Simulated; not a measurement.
# Vibrations at V_Al-H3 in AlAs (F-43m)

Aim: the vibrational modes that V_Al-H3 brings to AlAs (F-43m) at charge 0. Model: a cell of 64 host atoms with 1 Al taken out and 3 H put in, relaxed beforehand.

Main program and level: unnamed code; plane-wave PAW DFT, LDA; finite-displacement force constants among the atoms nearest to a defect, the others at rest.

## 1. The structure

The cell holds 66 atoms: 31 Al, 32 As and 3 H. Cell: a = 11.258 Å, b = 11.258 Å, c = 11.258 Å, α = 90.0°, β = 90.0°, γ = 90.0°. It derives from AlAs (space group F-43m). Nearest the centre at fractional (0.500, 0.500, 0.500): H64 at 1.17 Å, H66 at 1.17 Å, H65 at 1.17 Å, As53 at 2.17 Å, As8 at 2.68 Å, As46 at 2.68 Å, As31 at 2.68 Å, Al51 at 3.88 Å.

The cell's shortest repeat is 11.3 Å.

## 2. Vibrational modes, charge 0

Forces under small displacements give the force constants. A mode that lives on the defect needs only the atoms around it, at up to six displacements each.

The 7 atoms nearest to the defect's starting centre are displaced in turn, the others stay at rest.

Contents of phon.q0/input.yaml:

```yaml
crystal:
  lattice:
    - [11.25805814, 0.0, 0.0]
    - [0.0, 0.0, -11.25805814]
    - [0.0, 11.25805814, 0.0]
  atoms:
    - { symbol: Al, position: [-0.00029942081, -0.00021449015, 0.00039463212] }
    - { symbol: Al, position: [-0.00095220859, 0.25048333905, 0.25017462503] }
    - { symbol: Al, position: [0.25038303779, -0.00085460588, 0.25019772042] }
    - { symbol: Al, position: [0.24968327918, 0.24977116667, -6.238403e-05] }
    - { symbol: As, position: [0.12266425735, 0.12276770092, 0.37460636532] }
    - { symbol: As, position: [0.12373457797, 0.37444010412, 0.1239513128] }
    - { symbol: As, position: [0.37433507565, 0.12384080191, 0.12397481543] }
    - { symbol: As, position: [0.36275454885, 0.36287606381, 0.36228789032] }
    - { symbol: Al, position: [-0.00214811659, -0.0020388789, 0.49978449158] }
    - { symbol: Al, position: [0.0001410944, 0.24975537418, 0.75049865917] }
    - { symbol: Al, position: [0.24964118099, 0.00027295894, 0.75046792934] }
    - { symbol: Al, position: [0.24570619909, 0.24581342366, 0.50214685425] }
    - { symbol: As, position: [0.12477844593, 0.12488918168, 0.87536903369] }
    - { symbol: As, position: [0.12432180142, 0.37510632954, 0.6249886287] }
    - { symbol: As, position: [0.37501565171, 0.12446058998, 0.62499831201] }
    - { symbol: As, position: [0.37507761249, 0.3751626043, 0.8756756198] }
    - { symbol: Al, position: [-0.00203255408, 0.50045145175, 0.00219561069] }
    - { symbol: Al, position: [-0.00127645097, 0.75053218636, 0.24970405926] }
    - { symbol: Al, position: [0.24709603766, 0.50326835648, 0.24481508884] }
    - { symbol: Al, position: [0.2503583709, 0.7498787725, 0.00097574547] }
    - { symbol: As, position: [0.12505746904, 0.6256873042, 0.37457852448] }
    - { symbol: As, position: [0.1249299395, 0.87491044666, 0.12519635398] }
    - { symbol: As, position: [0.37728225352, 0.62702248844, 0.12545074732] }
    - { symbol: As, position: [0.37731910236, 0.87474091507, 0.37311469107] }
    - { symbol: Al, position: [-0.00062652244, 0.5005277087, 0.49968131507] }
    - { symbol: Al, position: [-0.00092028181, 0.74993962681, 0.74969643617] }
    - { symbol: Al, position: [0.24592757908, 0.49789705575, 0.75408437689] }
    - { symbol: Al, position: [0.24708551833, 0.75550876274, 0.49695968743] }
    - { symbol: As, position: [0.12283834361, 0.62542104414, 0.87719476267] }
    - { symbol: As, position: [0.12368726199, 0.87628282354, 0.62580365441] }
    - { symbol: As, position: [0.3629098476, 0.63804262425, 0.63720497286] }
    - { symbol: As, position: [0.37428696178, 0.87629331239, 0.87648008077] }
    - { symbol: Al, position: [0.50032637975, -0.00191743101, 0.00218539894] }
    - { symbol: Al, position: [0.50317066958, 0.24721489897, 0.24480664631] }
    - { symbol: Al, position: [0.75037069645, -0.00118966719, 0.24975336416] }
    - { symbol: Al, position: [0.74981728204, 0.25043270812, 0.0010262795] }
    - { symbol: As, position: [0.62555171345, 0.12516913505, 0.3746179071] }
    - { symbol: As, position: [0.62691460915, 0.37738915525, 0.12543547406] }
    - { symbol: As, position: [0.87482131837, 0.12497337124, 0.12523295194] }
    - { symbol: As, position: [0.87467674659, 0.37740552829, 0.37312454708] }
    - { symbol: Al, position: [0.50038894641, -0.00053830472, 0.49969647801] }
    - { symbol: Al, position: [0.49784643863, 0.24603813855, 0.75409227561] }
    - { symbol: Al, position: [0.74983579449, -0.00085833451, 0.74968259993] }
    - { symbol: Al, position: [0.75544095817, 0.24715891918, 0.4969703938] }
    - { symbol: As, position: [0.62535681174, 0.12291722641, 0.87719737353] }
    - { symbol: As, position: [0.63796463313, 0.36300821595, 0.63717597044] }
    - { symbol: As, position: [0.87619031298, 0.12376505382, 0.62582310383] }
    - { symbol: As, position: [0.87617351204, 0.3744018786, 0.87650497315] }
    - { symbol: Al, position: [0.5003896818, 0.50050383812, 0.00069370571] }
    - { symbol: Al, position: [0.50734013724, 0.74357221001, 0.25657032607] }
    - { symbol: Al, position: [0.74345695463, 0.50737856544, 0.25660025601] }
    - { symbol: Al, position: [0.75042469889, 0.75048221032, 0.00137552616] }
    - { symbol: As, position: [0.6113587121, 0.61146002508, 0.38861590465] }
    - { symbol: As, position: [0.62456869375, 0.87333245205, 0.12686244113] }
    - { symbol: As, position: [0.87322337516, 0.62465367444, 0.12691134789] }
    - { symbol: As, position: [0.87313466819, 0.87323520614, 0.37558163126] }
    - { symbol: Al, position: [0.50312736993, 0.75551318815, 0.7530822377] }
    - { symbol: Al, position: [0.75540227238, 0.50322615252, 0.75307586603] }
    - { symbol: Al, position: [0.74339967994, 0.74349258553, 0.49278125089] }
    - { symbol: As, position: [0.62553856305, 0.62565657309, 0.87505077266] }
    - { symbol: As, position: [0.62691228753, 0.87470781708, 0.62279157205] }
    - { symbol: As, position: [0.87462824237, 0.62702022516, 0.62281819424] }
    - { symbol: As, position: [0.87485011256, 0.87494488035, 0.87516785373] }
    - { symbol: H, position: [0.44438443581, 0.44451039996, 0.43188220538] }
    - { symbol: H, position: [0.44486751902, 0.56907386722, 0.55531352912] }
    - { symbol: H, position: [0.5689940024, 0.44494969376, 0.55525694166] }
  host:
    repeats: [2, 2, 2]
    atoms:
      - { symbol: Al, position: [0.0, 0.0, 0.0] }
      - { symbol: Al, position: [0.0, 0.5, 0.5] }
      # ... 6 more atoms of the perfect host
basis:
  ecutwfc: 420
  xc_grid: 2
hamiltonian:
  xc: lda
kpoints:
  mp_grid: { grid: [1, 1, 1] }
scf:
  occupations: { method: fermi_dirac, width: 0.01 }
  max_iter: 80
output: {}
checkpoint:
  read: "../q0.relax_smeared.run"
  write: "../phon.q0.run"
  compress: false
  write_wavefunctions: false
  write_every: 100000
phonons:
  supercell: [1, 1, 1]
  displaced_sites: [7, 30, 45, 52, 63, 64, 65]
```

Launch:

```
$ dft run input.yaml --threads 4 --pin off --max-ram 7536MiB --backend cpu --events-out ev --progress --plain --runs-dir out
```

Numbers of over 12 decimals in the logs are rounded to 6 here.

What it wrote:

```text
[... repeated set-up lines and file paths are left out, and long positions are rounded to six places ...]
Engine: dft, aarch64-unknown-linux-gnu
Pseudopotentials: kind: paw
Pseudopotential: Al, paw, valence charge 3, recommended cutoff 420 eV (normal), Al.paw
Pseudopotential: As, paw, valence charge 15, recommended cutoff 420 eV (normal), As.paw
Pseudopotential: H, paw, valence charge 1, recommended cutoff 420 eV (normal), H.paw
Functional definition: SPW92
  exchange = slater_x
  correlation = pw_c
Crystal: 66 atoms, lattice volume = 1426.890 Å³
Basis set: ecut = 420 eV, 27825 PW (Γ), exchange–correlation on 160×160×160 points (8 copies of the dense FFT grid, shifted against one another)
Bands: 354, of which v1, the nominal top of the filled ones, is band 288 counted from 1 (287 counted from 0)
Symmetry: 1 space group operations
k-points: 1
Non-local potential: Al, projectors of the file, l = 0: 2, l = 1: 2, l = 2: 1
Non-local potential: As, projectors of the file, l = 0: 2, l = 1: 2, l = 2: 3, l = 3: 1
Non-local potential: H, projectors of the file, l = 0: 2, l = 1: 1
PAW form: soft (Blöchl's): semilocal exchange-correlation on the pseudo side does not see the compensation charge
PAW frozen core: Al, regenerated for the run's functional, and the local potential with it (the file was generated under x = pbe(κ = 0.804, μ = 0.219515), c = pbe(β = 0.066725))
PAW frozen core: As, regenerated for the run's functional, and the local potential with it (the file was generated under x = pbe(κ = 0.804, μ = 0.219515), c = pbe(β = 0.066725))
PAW one-centre angular grid: Al, 110 points (default); XC on 64 Gauss nodes
PAW one-centre angular grid: As, 590 points (default); XC on 64 Gauss nodes
PAW one-centre angular grid: H, 110 points (default); XC on 64 Gauss nodes
Initial density: read from a saved state, or passed on in memory by an earlier SCF of this step, an earlier step, the calling program or the single point that the run made first
Initial wavefunctions: those read from a saved state, or passed on in memory by an earlier step or the calling program
Functional: x = slater, c = lda
iter 1 solved again at ethr=9.25e-12 eV; its pass at ethr=3.10e-3 eV (dr2=5.33e-8 eV) is discarded
SCF iter   1: F=—  HF=-168727.386692 eV  |F-HF|=—  |Δ(HF+E_count)|=         —  Δρ=1.55e-6  dr2=5.33e-8  ethr=9.25e-12  ⟨swp⟩=3.0  Hψ=990  notcnv=0
preconditioner: auto → Resta (q_TF=auto, 2.345 Å⁻¹)  ε∞=4.4  [insulator: Δε(μ)=1.235 eV  Ē_g=8.570 eV  σ=0.010 eV  W_gap=1.00  n_scr=304 (ndim 8)  ℏωp=15.7 eV  f_vac=0.006  D(μ)=0.00/eV (n_scr^D=0)  ε∞_Penn≈4.4]
SCF iter   2: F=—  HF=-168727.386692 eV  |F-HF|=—  |Δ(HF+E_count)|=  9.02e-10  Δρ=1.00e-6  dr2=2.32e-8  ethr=9.25e-12  ⟨swp⟩=1.0  Hψ=354  notcnv=0
SCF iter   3: F=—  HF=-168727.386692 eV  |F-HF|=—  |Δ(HF+E_count)|=   1.83e-9  Δρ=2.02e-7  dr2=9.20e-10  ethr=4.03e-12  ⟨swp⟩=2.0  Hψ=487  notcnv=0
SCF iter   4: F=—  HF=-168727.386692 eV  |F-HF|=—  |Δ(HF+E_count)|=  2.62e-10  Δρ=8.93e-8  dr2=1.05e-10  ethr=1.00e-12  ⟨swp⟩=2.0  Hψ=642  notcnv=0
SCF iter   5: F=-168727.386692 eV  HF=-168727.386692 eV  |F-HF|=8.73e-11  |Δ(HF+E_count)|=  2.91e-11  Δρ=3.10e-8  dr2=1.54e-11  ethr=1.00e-12  ⟨swp⟩=4.0  Hψ=1213  notcnv=0
SCF 1 converged in 5 iterations: F = -168727.386692 eV  dr2 = 1.54e-11
[...]
SCF 2 converged in 8 iterations: F = -168727.386643 eV  dr2 = 4.33e-13
[...]
SCF 3 converged in 4 iterations: F = -168727.386650 eV  dr2 = 1.20e-12
[...]
SCF 4 converged in 7 iterations: F = -168727.386640 eV  dr2 = 5.33e-12
[...]
SCF 5 converged in 4 iterations: F = -168727.386661 eV  dr2 = 1.20e-12
[...]
SCF 6 converged in 8 iterations: F = -168727.386654 eV  dr2 = 4.00e-13
[...]
SCF 7 converged in 4 iterations: F = -168727.386639 eV  dr2 = 1.13e-12
[...]
SCF 8 converged in 8 iterations: F = -168727.386639 eV  dr2 = 4.51e-13
[...]
SCF 9 converged in 3 iterations: F = -168727.386653 eV  dr2 = 4.76e-12
[...]
SCF 10 converged in 8 iterations: F = -168727.386655 eV  dr2 = 4.07e-13
[...]
SCF 11 converged in 4 iterations: F = -168727.386637 eV  dr2 = 1.16e-12
[...]
SCF 12 converged in 7 iterations: F = -168727.386645 eV  dr2 = 5.26e-12
[...]
SCF 13 converged in 4 iterations: F = -168727.386656 eV  dr2 = 1.22e-12
[...]
SCF 14 converged in 7 iterations: F = -168727.386681 eV  dr2 = 2.83e-12
[...]
SCF 39 converged in 3 iterations: F = -168727.386647 eV  dr2 = 4.16e-12
[...]
SCF 40 converged in 8 iterations: F = -168727.386655 eV  dr2 = 4.03e-13
[...]
SCF 41 converged in 4 iterations: F = -168727.386638 eV  dr2 = 1.12e-12
[...]
SCF 42 converged in 8 iterations: F = -168727.386651 eV  dr2 = 4.05e-13
[...]
SCF 43 converged in 4 iterations: F = -168727.386642 eV  dr2 = 1.15e-12
SCF converged after 5 iterations
Free energy (F): -168727.386692 eV
Harris-Foulkes:  -168727.386692 eV  (|F-HF|=8.73e-11)
Internal energy: -168727.386692 eV  (E = F + TS)
E sigma→0 (E₀):  -168727.386692 eV
Fermi energy:    6.943026 eV
--- Per-component energies (eV) ---
  E_band       = -8648.467858
  E_kinetic    = 4121.094310
  E_local      = -67723.774066  (includes V_loc(G=0)·N_el)
  E_nonlocal   = -20937.682855
  E_hartree    = 36146.869596
  E_xc         = -3784.406635
  E_vxc        = -3506.410652  (∫ρ·V_xc dr)
  E_paw        = -69881.239276  (= ΣΔE_a)
  E_vpaw       = 7104.569704  (= ΣTr[D̂ρ^β])
  E_aug_tail   = -0.003116  (compensation charges beyond the density's cutoff)
  E_ewald      = -46736.379223
  E_core_change = 68.134574  (= ΣΔE_core)
  E_smearing   = -0.000000  (= −TS)
  E_closure    = -0.000000  (closes the sum)
  Σ components = -168727.386692   (vs F -168727.386692, Δ=0.00e0)
--- Forces (eV/Å), atoms counted from 1 ---
  atom   1  Al     0.00081135    -0.00165733    -0.00081343
  atom   2  Al    -0.00113974    -0.00055966    -0.00002684
  [... 5 atoms left out ...]
  atom   8  As    -0.00127185    -0.00409490     0.00290140
  [... 22 atoms left out ...]
  atom  31  As    -0.00283988     0.00364472    -0.00216735
  [... 14 atoms left out ...]
  atom  46  As     0.00156792     0.00339891     0.00178364
  [... 3 atoms left out ...]
  atom  50  Al    -0.00214886     0.00105863     0.00077547
  atom  51  Al     0.00014998     0.00111332    -0.00045102
  [... 1 atom left out ...]
  atom  53  As     0.00065435     0.00163096    -0.00007501
  [... 5 atoms left out ...]
  atom  59  Al    -0.00098512     0.00075363     0.00239977
  [... 4 atoms left out ...]
  atom  64  H      0.00351396     0.00121273    -0.00362804
  atom  65  H      0.00229653    -0.00279641     0.00274355
  atom  66  H     -0.00201820    -0.00187267    -0.00155548
  max |Σ_I F_I| component: 4.92e-7 eV/Å
--- Band table (eV) ---
  k-point 0: bands = ["-28.6172", "-28.6161", "-28.6159", "-28.5698", [... 346 left out ...] "11.8929", "11.8931", "11.9174", "11.9309"]
--- Phonons: 42 displaced members + reference (amplitude 0.0025 Å, Σ member SCF iterations 229) ---
  symmetry images taken by strict's conditions (phonons.symmetry_images: auto; settled by no image being taken that strict refuses)
  force constants formed among 7 of 66 sites (As 7, As 30, As 45, As 52, H 63, H 64, H 65); the other 59 at rest. The modes move the named sites alone.
  the frequencies, the zero-point energy and the sums are of the block with the acoustic sum rule laid on its rows. Row sums over every site: 5.7e-5 eV/Å² at the most
  transpose residual: 3.8e-5 eV/Å²
  largest component of a force at the reference: 4.1e-3 eV/Å on a named site, 6.2e-3 eV/Å on a site at rest
  frequencies among the named sites at Γ of the cell (cm⁻¹): 124.44 124.50 132.88 149.37 188.18 188.19 190.82 193.54 193.57 194.53 196.61 196.66 453.40 454.77 503.23 513.33 560.34 561.00 2091.75 2094.42 2112.92
  unstable modes among the named sites: 0
  frequencies as built, with no sum rule (cm⁻¹): 124.44 124.50 132.88 149.37 188.18 188.19 190.82 193.54 193.57 194.54 196.61 196.66 453.41 454.79 503.24 513.33 560.34 561.01 2091.75 2094.42 2112.92
  zero-point energy: 0.707854 eV/cell   skipped modes (ω ≤ 0): 0
  not written: the harmonic force-constant file, the file of eigenvectors (these modes' are written with the force constants), the density of states and the dispersion, which are of every site
```

Wall time 12 min (4 threads of Arm Neoverse N1, shared host); peak memory 1.7 GiB.

In the SCF lines HF is the Harris–Foulkes energy and dr2 the Hartree energy of the density residual, in eV; the loop may stop once dr2 is under the threshold and the program's other checks hold. Hψ counts applications of the Hamiltonian.

Frequencies (cm⁻¹): 124, 124, 133, 149, 188, 188, 191, 194, 194, 195, 197, 197, 453, 455, 503, 513, 560, 561, 2092, 2094, 2113.

The highest modes, neighbours within 0.3 cm⁻¹ together, with the atoms that hold the largest share of the mass-weighted motion:

| mode (cm⁻¹) | modes | mostly on | share |
| --- | --- | --- | --- |
| 2113 | 1 | 3 H atoms | 0.99 |
| 2094 | 1 | 3 H atoms | 0.99 |
| 2092 | 1 | 2 H atoms | 0.99 |
| 561 | 1 | 2 H atoms | 0.98 |
| 560 | 1 | 3 H atoms | 0.99 |
| 513 | 1 | 3 H atoms | 0.98 |
| 503 | 1 | 3 H atoms | 0.97 |
| 455 | 1 | 2 H atoms | 0.96 |
| 453 | 1 | 3 H atoms | 0.96 |
| 197 | 2 | 4 As atoms | 0.99 |
| 195 | 1 | 3 As atoms | 0.98 |

Displacements in the mode at 2113 cm⁻¹, the longest set to 1:

| atom | x | y | z |
| --- | --- | --- | --- |
| H64 | 0.59 | 0.55 | -0.59 |
| H65 | 0.49 | -0.49 | 0.45 |
| H66 | -0.44 | -0.48 | -0.48 |

## 3. What came out

```json
{"atoms displaced": "7", "highest modes": "2113, 2094, 2092, 561 cm⁻¹", "highest mode lies on": "3 H atoms, share 0.99"}
```

In words: The highest mode among the displaced atoms lies at 2113 cm⁻¹, with a share of 0.99 on 3 H atoms. More than 3 % above the host's highest zone-centre mode (394 cm⁻¹, from a linear-response run of the host's unit cell, which may be at another functional or a lower cutoff, so it is good to some per cent) lie 2113 cm⁻¹ (3 H atoms), 2094 cm⁻¹ (3 H atoms), 2092 cm⁻¹ (2 H atoms), 561 cm⁻¹ (2 H atoms), 560 cm⁻¹ (3 H atoms), 513 cm⁻¹ (3 H atoms) and 3 more. A mode above the host's spectrum can't spread into the crystal, and holding atoms can only lower the highest mode, so that one is local unless the host has higher modes off the zone centre. In the relaxed cell the nearest neighbours of H64 are As8 at 1.52 Å, H66 at 1.97 Å and H65 at 1.97 Å. Limits: harmonic modes at zero temperature, the far atoms held, one cell of 66 atoms sampled at the zone centre, and LDA's own bond lengths, which move frequencies by a few per cent.

[Logs are printed without paths, hosts, clocks, repeated set-up lines and the standing remarks that a program may print on its own settings, such as how far it seeks lower states.]

[Hosts, paths, dates, database ids (printed as entryN), source tags and the programs' standing remarks are cut or masked in the printed files.]

[For some hosts the program warned that the k-mesh of the response run may be too coarse for force constants and the static dielectric constant; such warnings are not shown here.]
